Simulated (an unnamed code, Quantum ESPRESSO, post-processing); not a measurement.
```json
{"subject": "Rh(111) with two intrinsic faults two layers apart (four hcp-stacked layers): ballistic transmission", "lattice_ang": [[2.7082, 0.0, 0.0], [1.3541, 2.3454, 0.0], [0.0, 0.0, 48.6475]], "atoms": [["Rh", 0.0, 0.0, 0.0], ["Rh", 0.3333, 0.3333, 0.0455], ["Rh", 0.6667, 0.6667, 0.0909], ["Rh", 0.0, 0.0, 0.1364], ["Rh", 0.3333, 0.3333, 0.1818], ["Rh", 0.6667, 0.6667, 0.2273], ["Rh", 0.0, 0.0, 0.2727], ["Rh", 0.3333, 0.3333, 0.3182], ["Rh", 0.6667, 0.6667, 0.3636], ["Rh", 0.3333, 0.3333, 0.4091], ["Rh", 0.6667, 0.6667, 0.4545], ["Rh", 0.3333, 0.3333, 0.5], ["Rh", 0.6667, 0.6667, 0.5455], ["Rh", 0.0, 0.0, 0.5909], ["Rh", 0.3333, 0.3333, 0.6364], ["Rh", 0.6667, 0.6667, 0.6818], ["Rh", 0.0, 0.0, 0.7273], ["Rh", 0.3333, 0.3333, 0.7727], ["Rh", 0.6667, 0.6667, 0.8182], ["Rh", 0.0, 0.0, 0.8636], ["Rh", 0.3333, 0.3333, 0.9091], ["Rh", 0.6667, 0.6667, 0.9545]], "method": "plane-wave DFT, PBE, GBRV ultrasoft pseudopotentials (and 3 further levels or steps)", "program": "Quantum ESPRESSO 7.5, the unnamed code and post-processing", "settings_of_one_run": "cutoff 40 Ry, smearing, Marzari-Vanderbilt smearing, smearing width 0.01 Ry, SCF threshold 1.00e-7 Ry, gbrv-pbe-1.5 potentials, 10×10×1 k-mesh, mpi ranks 8, pools 4, omp threads 1", "notes": "The program’s warnings: large negative density. The mean rests on 14 distinct points, the heaviest weighing 0.12, and the mesh was not tested, so even the second digit is unsure. The geometry is as built, not relaxed, and the leads are short.", "results": {"conductance_from_t_at_the_fermi_level_a_cell": "1.40 G₀", "conductance_per_area": "1703 S/μm²", "lead_channels_per_spin": "1.74", "the_same_conductance_by_dft": "1.41 G₀"}}
```

Measured cost of this study's runs, whether or not they are used above (PBE, Rh, 22 atoms), on shared hosts:

| program | run | k-mesh | cutoff | hardware | wall time |
| --- | --- | --- | --- | --- | --- |
| unnamed code | SCF and transmission | 10×10×1 | 420 eV | 8 threads of Arm Neoverse N1 | 23 s |

Each time is that of one step. Some steps read the files of earlier runs, which need not all be listed here.

[Logs are printed without paths, hosts, clocks, repeated set-up lines and the standing remarks that a program may print on its own settings, such as how far it seeks lower states.]

[Hosts, paths, dates, database ids (printed as entryN), source tags and the programs' standing remarks are cut or masked in the printed files.]

[Maps of the electrostatic potential energy from the unnamed code leave out the sawtooth potential of an applied field or a dipole correction, so their vacuum need not be flat; planar profiles and work functions include it.]
